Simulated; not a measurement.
# Calculated records

### How settings change the result for random alloy of the diamond Si-Ge line, x = 0.375 (64 atoms)

The cell holds 64 atoms: 24 Ge and 40 Si. Its edges and angles: a = 11.156 Å, b = 11.156 Å, c = 11.156 Å, α = 90.0°, β = 90.0°, γ = 90.0°. It derives from Si (diamond Si-Ge) and Ge, repeated 2×2×2. diamond Si-Ge: 64 atoms, 24 of 64 Si sites given to Ge at random, cell and internal coordinates interpolated linearly between the end members (Vegard's rule); not relaxed, displaced by a Gaussian of 0.02 A. Lattice constants are starting values near those of PBE.

* method: Kohn-Sham DFT, PBE, PAW (set soft_2), plane waves (and 2 further levels or steps)
* program: unnamed code
* settings of one run: cutoff 420 eV, 1×1×1 k-mesh, fixed occupations, threads 4, repeats 1×1×1, PAW set soft 2
* cost: 8 runs, 15 min in all on 4 threads of Arm Neoverse V2, shared host (the runs of this entry)
* notes: One k-point samples the zone, so gaps and level spacings can miss the band edges. Filled and empty levels are parted by 0.532 eV (at Γ alone); a semilocal functional tends to put such gaps too low. The geometry was built by rule, was displaced at random and isn’t relaxed at this level: its force components are 0.38 eV/Å r.m.s. The host structure and its lattice constant were typed by rule, without a check against the phase diagram. Only the Γ point is sampled in the main run, in a cell whose shortest periodic width is 11 Å.
* free energy per atom: -2007.8552 eV/atom
* density: 3.428 g/cm³
* pressure: 0.09266 GPa
* r.m.s. force component: 0.3808 eV/Å
* spacing of highest filled and lowest empty level: 0.5321 eV
* wall time of the 8 DFT runs: 15 min

Tightening the reference moves its forces by 0.016 % with a cutoff of 600 eV and 2.7 % with the k-mesh 2×2×2, so it isn't converged in k-sampling. Of the other numerical variants, cutoff 350 eV (0.14 %) stays within 1 % of the reference. Among the changes of functional, dispersion, potentials or spin set against this reference that can be judged, functional HSE06 moves the forces most, by 24 meV/Å r.m.s. (6.3 %). Left aside here: crystal.symmetry.detect = false, hamiltonian.pseudopotentials.kind = "paw" and hamiltonian.pseudopotentials.source = "jth" (5.1 meV/Å).

[Hosts, paths, dates, database ids (printed as entryN), source tags and the programs' standing remarks are cut or masked in the printed files.]
